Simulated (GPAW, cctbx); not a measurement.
## Reading charge transfer from structure factors

Li2ScBr4, I-4 (no. 82), a = 6.2010 Å, b = 6.2010 Å, c = 11.5158 Å, α = 90.00°, β = 90.00°, γ = 90.00°.

```
atom  mult.       x       y       z
 Br1      8  0.7559  0.2656  0.1225
 Sc1      2       0       0       0
 Li1      2       0     1/2     1/4
 Li2      2     1/2     1/2       0
```

The cell comes from substitution in a known structure type and wasn't matched to any measured phase.

Absolute values of the static structure factors of the conventional cell from DFT (PBE, GPAW) against free spherical atoms, in electrons:

```csv
hkl,d (Å),free atoms,crystal
002,5.758,46.03,46.22
011,5.460,31.98,32.05
110,4.385,34.83,34.83
112,3.488,245.47,246.90
013,3.264,35.12,35.14
020,3.100,193.96,194.30
004,2.879,192.32,192.50
022,2.730,24.20,24.24
121,2.696,19.62,19.47
211,2.696,54.41,54.75
```

**Question.** Which way does charge move, and which reflections show it best?

Project each element's phase sum on the total phase. At low angle |F| should rise if density moves to atoms that scatter in phase and fall if it moves to atoms that scatter against it.

| hkl | Br in phase | Sc in phase | Li in phase | change (e) | (%) |
| --- | --- | --- | --- | --- | --- |
| 002 | +0.3 | +2.0 | 0.0 | +0.19 | +0.4 |
| 011 | +0.1 | +1.7 | -0.6 | +0.06 | +0.2 |
| 110 | 0.0 | +2.0 | 0.0 | 0.00 | 0.0 |
| 112 | +7.8 | +0.3 | +0.7 | +1.43 | +0.6 |
| 013 | +0.3 | +1.9 | -2.4 | +0.02 | +0.1 |
| 020 | +7.9 | -2.0 | -4.0 | +0.34 | +0.2 |
| 004 | +8.0 | -2.0 | -4.0 | +0.18 | +0.1 |
| 022 | -0.2 | +2.0 | 0.0 | +0.04 | +0.2 |

Low-angle reflections that set elements apart and change by more than 0.05 e: 002, 011, 112, 020 and 004. The real-space density gives Voronoi charges Br -0.12, Sc +0.27, Li +0.11 e. The signs that these charges predict hold for 112, 020 and 004 and fail for 002 and 011, so the simple rule can't give the direction here. The reflections see the density near the nuclei and the atoms' change of size and shape; Voronoi cells count what crosses the midplanes.

What the underlying runs cost (Li2ScBr4), on shared hosts:

| program | run | level | atoms | k-mesh | cutoff | hardware | wall time |
| --- | --- | --- | --- | --- | --- | --- | --- |
| GPAW | relaxation | PBE | 7 | 3×3×3 | 670 eV | 4 MPI ranks of Intel Xeon Platinum 8488C (Sapphire Rapids) | 3.7 min |
| GPAW | SCF and density | PBE | 7 | 4×4×4 | 550 eV | 4 MPI ranks of Intel Xeon Platinum 8488C (Sapphire Rapids) | 24 s |
| cctbx | structure factors | – | – | – | – | 1 thread of Intel Xeon Platinum 8488C (Sapphire Rapids) | 0.27 s |

Each time is that of one step. Some steps read the files of earlier runs, which need not all be listed here.

[Outputs are excerpts: Python notices, other lines and further rows are left out; steps that failed or that the build refused (PBEsol, TPSS) are not shown.]

[Logs are printed without paths, hosts, clocks, repeated set-up lines and the standing remarks that a program may print on its own settings, such as how far it seeks lower states.]
